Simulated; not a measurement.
# A breaking trace: apex to apex contact, between Al (111) faces with pyramids, part 6 of 6

Aim: conductance and force as the electrodes are drawn apart.

DFT PBE, plane waves, PAW; relaxation of a junction, electrodes held but for their tips (the session's first sound run).

So far, conductance of the junction (G₀): step 3 (transmission between the leads, displacement -1 Å) 0.725; step 5 (displacement -0.7 Å) 0.769; step 7 (displacement -0.4 Å) 0.848; step 9 (displacement -0.1 Å) 0.935; step 11 (displacement 0.3 Å) 1.03.

## 14. The open system, displacement 0.7 Å

This step: DFT PBE, plane waves, PAW; transmission of a junction between electrodes.

The transmission is computed for this geometry in the same way.

Contents of input.yaml:

```yaml
crystal:
  lattice:
    - [8.570134188, 0.0, 0.0]
    - [4.285067094, 7.4219539206, 0.0]
    - [0.0, 0.0, 23.9369467319]
  atoms:
    - { symbol: Al, position: [0.722222222, 0.722222222, -1.0e-10] }
    - { symbol: Al, position: [0.722222222, 0.055555556, -1.0e-10] }
    - { symbol: Al, position: [0.722222222, 0.388888889, -1.0e-10] }
    - { symbol: Al, position: [0.055555556, 0.722222222, -1.0e-10] }
    - { symbol: Al, position: [0.0555555557, 0.0555555557, -1.0e-10] }
    - { symbol: Al, position: [0.0555555557, 0.3888888887, -1.0e-10] }
    - { symbol: Al, position: [0.388888889, 0.722222222, -1.0e-10] }
    - { symbol: Al, position: [0.3888888887, 0.0555555557, -1.0e-10] }
    - { symbol: Al, position: [0.388888889, 0.388888889, -1.0e-10] }
    - { symbol: Al, position: [0.8333333333, 0.8333333333, 0.0974432999] }
    - { symbol: Al, position: [0.833333333, 0.166666667, 0.0974432999] }
    - { symbol: Al, position: [0.833333333, 0.5, 0.0974432999] }
    - { symbol: Al, position: [0.166666667, 0.833333333, 0.0974432999] }
    - { symbol: Al, position: [0.1666666667, 0.1666666667, 0.0974432999] }
    - { symbol: Al, position: [0.166666667, 0.5, 0.0974432999] }
    - { symbol: Al, position: [0.5, 0.833333333, 0.0974432999] }
    - { symbol: Al, position: [0.5, 0.166666667, 0.0974432999] }
    - { symbol: Al, position: [0.5, 0.5, 0.0974432999] }
    - { symbol: Al, position: [0.9444444443, 0.9444444443, 0.1948866004] }
    - { symbol: Al, position: [0.944444444, 0.277777778, 0.1948866004] }
    - { symbol: Al, position: [0.9444444443, 0.6111111113, 0.1948866004] }
    - { symbol: Al, position: [0.277777778, 0.944444444, 0.1948866004] }
    - { symbol: Al, position: [0.277777778, 0.277777778, 0.1948866004] }
    - { symbol: Al, position: [0.277777778, 0.611111111, 0.1948866004] }
    - { symbol: Al, position: [0.6111111113, 0.9444444443, 0.1948866004] }
    - { symbol: Al, position: [0.611111111, 0.277777778, 0.1948866004] }
    - { symbol: Al, position: [0.611111111, 0.611111111, 0.1948866004] }
    - { symbol: Al, position: [0.3880109134, 0.3880109134, 0.2853554999] }
    - { symbol: Al, position: [0.7239781733, 0.3880109134, 0.2853554999] }
    - { symbol: Al, position: [0.3880109134, 0.7239781733, 0.2853554999] }
    - { symbol: Al, position: [0.5, 0.5, 0.3731983386] }
    - { symbol: Al, position: [0.5, 0.5, 0.5293583611] }
    - { symbol: Al, position: [0.6119890866, 0.6119890866, 0.6172011998] }
    - { symbol: Al, position: [0.2760218267, 0.6119890866, 0.6172011998] }
    - { symbol: Al, position: [0.6119890866, 0.2760218267, 0.6172011998] }
    - { symbol: Al, position: [0.388888889, 0.388888889, 0.7076700994] }
    - { symbol: Al, position: [0.388888889, 0.722222222, 0.7076700994] }
    - { symbol: Al, position: [0.3888888887, 0.0555555557, 0.7076700994] }
    - { symbol: Al, position: [0.722222222, 0.388888889, 0.7076700994] }
    - { symbol: Al, position: [0.722222222, 0.722222222, 0.7076700994] }
    - { symbol: Al, position: [0.722222222, 0.055555556, 0.7076700994] }
    - { symbol: Al, position: [0.0555555557, 0.3888888887, 0.7076700994] }
    - { symbol: Al, position: [0.055555556, 0.722222222, 0.7076700994] }
    - { symbol: Al, position: [0.0555555557, 0.0555555557, 0.7076700994] }
    - { symbol: Al, position: [0.5, 0.5, 0.8051133999] }
    - { symbol: Al, position: [0.5, 0.833333333, 0.8051133999] }
    - { symbol: Al, position: [0.5, 0.166666667, 0.8051133999] }
    - { symbol: Al, position: [0.833333333, 0.5, 0.8051133999] }
    - { symbol: Al, position: [0.8333333333, 0.8333333333, 0.8051133999] }
    - { symbol: Al, position: [0.833333333, 0.166666667, 0.8051133999] }
    - { symbol: Al, position: [0.166666667, 0.5, 0.8051133999] }
    - { symbol: Al, position: [0.166666667, 0.833333333, 0.8051133999] }
    - { symbol: Al, position: [0.1666666667, 0.1666666667, 0.8051133999] }
    - { symbol: Al, position: [0.611111111, 0.611111111, 0.9025566999] }
    - { symbol: Al, position: [0.6111111113, 0.9444444443, 0.9025566999] }
    - { symbol: Al, position: [0.611111111, 0.277777778, 0.9025566999] }
    - { symbol: Al, position: [0.9444444443, 0.6111111113, 0.9025566999] }
    - { symbol: Al, position: [0.9444444443, 0.9444444443, 0.9025566999] }
    - { symbol: Al, position: [0.944444444, 0.277777778, 0.9025566999] }
    - { symbol: Al, position: [0.277777778, 0.611111111, 0.9025566999] }
    - { symbol: Al, position: [0.277777778, 0.944444444, 0.9025566999] }
    - { symbol: Al, position: [0.277777778, 0.277777778, 0.9025566999] }
kpoints:
  mp_grid: { grid: [4, 4, 1] }
scf:
  occupations: { method: fermi_dirac, width: 0.1 }
hamiltonian:
  xc: pbe
output:
  transmission:
    leads: [[53, 0]]
    e_range: [-0.28, 0.28]
    de: 0.035
    kmesh: [4, 4]
  write_potential: true
  write_density: true
  volumetric_format: npy
```

Run with:

```
dft run input.yaml --threads 8 --pin off --max-ram 20480MiB --backend cpu --events-out ev --progress --plain --runs-dir out
```

Numbers of over 12 decimals in the logs are rounded to 6 here.

The log of the run:

```text
[...]
Crystal: 62 atoms, lattice volume = 1522.561 Å³
Basis set: ecut = 420 eV, 29773 PW (Γ)
Bands: 155, of which v1, the nominal top of the filled ones, is band 93 counted from 1 (92 counted from 0)
Symmetry: 12 space group operations
[...]
k-points: 4 of 16
[...]
--- Transmission ---
  basis      : 559 plane waves across, 30 finite elements along
  points     : 4, standing for a mesh of 4 x 4
[...]
filled         : 16.1 meV over the level at which it is neutral
    channels       : 1.206250e1 a spin
[...]
junction   : crystal 0 to crystal 0, -0.47 to 21.14 Å
    transmission   : 9.473634e-1 a spin
[...]
resistance     : 7.9647e-3 Ω µm² beyond half of each lead's own
[key lines of the parts left out:]
SCF converged after 7 iterations
Free energy (F): -33315.005136 eV
Fermi energy:    3.988588 eV
```

Elapsed: 11 min, on 8 threads of Arm Neoverse V2, shared host; peak memory 5 GiB; 71 min of CPU time.

Table of transmission, one spin by energy, zero at the Fermi level:

| energy (eV) | transmission, one spin |
| --- | --- |
| -0.280 | 0.985 |
| -0.245 | 0.985 |
| -0.210 | 0.977 |
| -0.175 | 0.977 |
| -0.140 | 0.972 |
| -0.105 | 0.997 |
| -0.070 | 0.965 |
| -0.035 | 0.952 |
| 0.000 | 0.947 |
| 0.035 | 0.945 |
| 0.070 | 0.936 |
| 0.105 | 0.924 |
| 0.140 | 0.913 |
| 0.175 | 0.904 |
| 0.210 | 0.910 |
| 0.245 | 0.911 |
| 0.280 | 0.914 |

The conductance is 0.949 G₀. The conductance is 0.92 times that of the last run that gave one. The lead's Hamiltonian steps by 38.1 meV, which the program calls too much for a lead. The largest term of the program's error estimate is 5 %, from the k-mesh.

## 15. The series together

Times are for 8 threads of Arm Neoverse V2, shared host. Results by setting:

| no. | displacement (Å) | conductance at 300 K (G₀) | time | memory (GiB) |
| --- | --- | --- | --- | --- |
| 1 | -1 | 0.7248 | 11 min | 4.5 |
| 2 | -0.7 | 0.7693 | 11 min | 4.6 |
| 3 | -0.4 | 0.8476 | 8.8 min | 4.7 |
| 4 | -0.1 | 0.9353 | 8.9 min | 4.9 |
| 5 | 0.3 | 1.030 | 11 min | 5.0 |
| 6 | 0.7 | 0.9493 | 11 min | 5.0 |

The runs together. The transmission by energy, zero at the Fermi level:

| energy (eV) | -1 | -0.7 | -0.4 | -0.1 | 0.3 | 0.7 |
| --- | --- | --- | --- | --- | --- | --- |
| -0.280 | 0.733 | 0.763 | 0.821 | 0.903 | 1.01 | 0.985 |
| -0.245 | 0.744 | 0.773 | 0.829 | 0.910 | 1.02 | 0.985 |
| -0.210 | 0.868 | 0.864 | 0.864 | 0.935 | 1.04 | 0.977 |
| -0.175 | 0.773 | 0.806 | 0.866 | 0.945 | 1.04 | 0.977 |
| -0.140 | 0.799 | 0.836 | 0.896 | 0.973 | 1.06 | 0.972 |
| -0.105 | 0.954 | 0.975 | 1.02 | 1.07 | 1.11 | 0.997 |
| -0.070 | 0.785 | 0.818 | 0.878 | 0.955 | 1.03 | 0.965 |
| -0.035 | 0.719 | 0.756 | 0.824 | 0.913 | 1.01 | 0.952 |
| 0.000 | 0.700 | 0.743 | 0.827 | 0.931 | 1.02 | 0.947 |
| 0.035 | 0.707 | 0.758 | 0.839 | 0.937 | 1.04 | 0.945 |
| 0.070 | 0.719 | 0.776 | 0.831 | 0.957 | 1.05 | 0.936 |
| 0.105 | 0.729 | 0.789 | 0.877 | 0.980 | 1.06 | 0.924 |
| 0.140 | 0.742 | 0.806 | 0.898 | 1.000 | 1.07 | 0.913 |
| 0.175 | 0.761 | 0.830 | 0.924 | 1.02 | 1.08 | 0.904 |
| 0.210 | 0.794 | 0.860 | 0.948 | 1.04 | 1.08 | 0.910 |
| 0.245 | 0.807 | 0.872 | 0.959 | 1.05 | 1.09 | 0.911 |
| 0.280 | 0.829 | 0.893 | 0.978 | 1.06 | 1.10 | 0.914 |

## 16. Results

| Property | Result |
| --- | --- |
| conductance at -1.0 Å | 0.725 G₀ |
| conductance at -0.7 Å | 0.769 G₀ |
| conductance at -0.4 Å | 0.848 G₀ |
| conductance at -0.1 Å | 0.935 G₀ |
| conductance at 0.3 Å | 1.03 G₀ |
| conductance at 0.7 Å | 0.949 G₀ |
| largest mean force between two steps, from the relaxed energies | 1.35 nN |

Along the trace the conductance goes from 0.725 G₀ to 0.949 G₀, with a maximum of 1.03 G₀ on the way. The mean force, from the relaxations' energies at zero smearing, peaks at 1.35 nN between -0.1 and 0.3 Å, and it has not fallen to half of that by the last step, so the contact still bears load. Only 8 atoms are free, and every relaxation keeps 12 symmetry operations or more, which bars some slips and sideways moves. On the relaxations' thin mesh such forces are good to some tenths of a nN. Each step is relaxed from the one before without thermal motion; a real trace also samples thermal rearrangements. Transport is coherent and elastic here: the atoms are frozen, so scattering by vibrations plays no part. The free region is short: held atoms still bear up to 0.5 eV/Å after a relaxation. In 6 runs the program finds the step of the lead's Hamiltonian too large, so longer leads may change the transmission. One term of the program's error estimate for a conductance, of a junction or of the perfect wire, reaches 245 % in this session.

[Logs are printed without paths, hosts, clocks, repeated set-up lines and the standing remarks that a program may print on its own settings, such as how far it seeks lower states.]

[Hosts, paths, dates, database ids (printed as entryN), source tags and the programs' standing remarks are cut or masked in the printed files.]
